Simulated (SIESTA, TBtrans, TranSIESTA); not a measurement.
# Pb chain with one bond drawn out by 0.5 Å: current against bias, fitted and tested on a withheld row

System: Pb chain with one bond drawn out by 0.5 Å, 10 Pb in the cell. Cell as run: a = 9.000, b = 9.000, c = 29.500 Å, angles 90.0, 90.0, 90.0°, 10 atoms.

Method: PBEsol, numerical atomic orbitals (DZP), PseudoDojo norm-conserving files converted to PSML; open system by non-equilibrium Green functions (SIESTA 5.4.2, TranSIESTA 5.4.2 and TBtrans 5.4.2). The geometry stands as built, unrelaxed. Spin-orbit coupling is left out.

Current through one cell, both spins, from the zero-bias transmission.

Computed values, one withheld:

| bias (V) | current (μA) |
| --- | --- |
| 0 | 0.0 |
| 0.25 | 50.4 |
| 0.5 | 100.2 |
| 0.75 | ? |
| 1 | 193.7 |
| 1.25 | 233.2 |
| 1.5 | 266.6 |

Q: Fit the rows given and predict the current at bias = 0.75 V.

**Law.** With a transmission fixed at zero bias and a window split evenly, the current is odd in the bias: the first term is the conductance and the next ones follow the change of the transmission across the window. In symbols, I = c1 V + c3 V³ + c5 V⁵, with current in μA.

**Fit.** Least squares on 5 rows gives c1 = 202.701, c3 = -7.9846 and c5 = -1.3941.

| bias (V) | computed | fit | computed − fit |
| --- | --- | --- | --- |
| 0.25 | 50.4 | 50.55 | -0.15 |
| 0.5 | 100.2 | 100.31 | -0.11 |
| 1 | 193.7 | 193.32 | 0.38 |
| 1.25 | 233.2 | 233.53 | -0.33 |
| 1.5 | 266.6 | 266.52 | 0.08 |

In this fit the linear term is a conductance of 2.62 G₀ (G₀ = 77.48 μS).

**Prediction.** At bias = 0.75 V the law predicts 148.33 μA. The computed value is 148.5 μA, 0.17 above the prediction (0.1 % of it). The row lies between fitted rows, so this is an interpolation. The miss is smaller than the rms residual of the fit, 0.24.

Measured cost of this study's runs, whether or not they are used above (TBtrans, transmission, PBEsol, Pb, 10 atoms, k-mesh 1×1×2, basis DZP, transverse mesh 1×1): 6 runs, 2.3 s each, on 2 MPI ranks of Arm Neoverse V1, shared host.

Each time is that of one step. Some steps read the files of earlier runs, which need not all be listed here.

[Hosts, paths, dates, database ids (printed as entryN), source tags and the programs' standing remarks are cut or masked in the printed files.]
